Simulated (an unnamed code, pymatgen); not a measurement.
**Powder patterns of NaZr2H2 with pymatgen**

Wanted: positions, intensities and indices of the lines of NaZr2H2. The structure is made up (other elements in a known structure type) and was relaxed with DFT (PBEsol) in that symmetry; it need not be stable.

Library: pymatgen 2026.9.24; kinematic powder neutron diffraction, constant wavelength, bound coherent scattering lengths of natural elements, Lorentz factor 1/(sin² θ cos θ), nuclear scattering alone.

## Run 1: neutrons of λ = 1.594 Å

sample.cif:

```cif
data_sample
_cell_length_a 3.85431
_cell_length_b 3.85431
_cell_length_c 10.83291
_cell_angle_alpha 90.0000
_cell_angle_beta 90.0000
_cell_angle_gamma 90.0000
_space_group_name_H-M_alt 'I4/mmm'
_space_group_IT_number 139
loop_
_space_group_symop_operation_xyz
  'x,y,z'
  '-x,-y,-z'
  '-y,x,z'
  'y,-x,-z'
  '-x,-y,z'
  'x,y,-z'
  'y,-x,z'
  '-y,x,-z'
  'x,-y,-z'
  '-x,y,z'
  '-y,-x,-z'
  'y,x,z'
  '-x,y,-z'
  'x,-y,z'
  'y,x,-z'
  '-y,-x,z'
  'x+1/2,y+1/2,z+1/2'
  '-x+1/2,-y+1/2,-z+1/2'
  '-y+1/2,x+1/2,z+1/2'
  'y+1/2,-x+1/2,-z+1/2'
  '-x+1/2,-y+1/2,z+1/2'
  'x+1/2,y+1/2,-z+1/2'
  'y+1/2,-x+1/2,z+1/2'
  '-y+1/2,x+1/2,-z+1/2'
  'x+1/2,-y+1/2,-z+1/2'
  '-x+1/2,y+1/2,z+1/2'
  '-y+1/2,-x+1/2,-z+1/2'
  'y+1/2,x+1/2,z+1/2'
  '-x+1/2,y+1/2,-z+1/2'
  'x+1/2,-y+1/2,z+1/2'
  'y+1/2,x+1/2,-z+1/2'
  '-y+1/2,-x+1/2,z+1/2'
loop_
_atom_site_label
_atom_site_type_symbol
_atom_site_fract_x
_atom_site_fract_y
_atom_site_fract_z
_atom_site_occupancy
  Zr1 Zr 0.000000 0.000000 0.31174 1
  Na1 Na 0.000000 0.000000 0.000000 1
  H1 H 0.500000 0.000000 0.250000 1
```

File run.py:

```python
from pymatgen.analysis.diffraction.neutron import NDCalculator
from pymatgen.core import Structure

s = Structure.from_file("sample.cif")
print(s.composition.formula, "|", len(s), "sites | density %.3f g/cm^3" % s.density)
calc = NDCalculator(wavelength=1.594, debye_waller_factors={"Zr": 0.88, "Na": 1.23, "H": 1.76})
pat = calc.get_pattern(s, two_theta_range=(10, 80))
print("2theta      d       I   hkl x multiplicity")
for tt, d, i, hkls in zip(pat.x, pat.d_hkls, pat.y, pat.hkls):
    if i >= 2:
        print("%7.3f %7.4f %7.2f  " % (tt, d, i) + " ".join("(" + " ".join(map(str, h["hkl"])) + ")x%d" % h["multiplicity"] for h in hkls))
```

```console
$ python run.py
```

```text
Na2 Zr4 H4 | 10 sites | density 4.281 g/cm^3
2theta      d       I   hkl x multiplicity
 34.007  2.7254  100.00  (1 1 0)x4
 35.209  2.6352   82.60  (1 0 3)x8
 38.218  2.4346   48.19  (1 1 2)x8
 48.858  1.9272    9.14  (2 0 0)x4
 49.023  1.9211   18.33  (1 1 4)x8
 49.921  1.8886   14.45  (1 0 5)x8
 52.391  1.8055   14.18  (0 0 6)x2
 61.642  1.5556   56.19  (2 1 3)x16
 63.945  1.5052    4.05  (1 1 6)x8
 67.417  1.4361    7.63  (1 0 7)x8
 71.587  1.3627    4.83  (2 2 0)x4
 72.112  1.3541    5.88  (0 0 8)x2
 72.436  1.3489   14.96  (2 1 5)x16
 74.442  1.3176   28.82  (2 0 6)x8
```

Time and hardware: 1.8 s on 4 threads of Intel(R) Xeon(R) Platinum 8488C (Sapphire Rapids) (shared host), peak memory 0.18 GiB.

14 lines are printed; the strongest is 110 at 34.01° (d = 2.725 Å).

**Reading.** The cell of run 1 is tetragonal, I4/mmm. All indices obey h+k+l=2n, so the lattice is body-centred (I). The space group sets no further condition on zones or rows. Absences alone leave I4, I-4, I4/m, I422, I4mm, I-4m2, I-42m and I4/mmm; intensities must choose among them.

[Logs are printed without paths, hosts, clocks, repeated set-up lines and the standing remarks that a program may print on its own settings, such as how far it seeks lower states.]

[A formula made up here can match a known compound.]
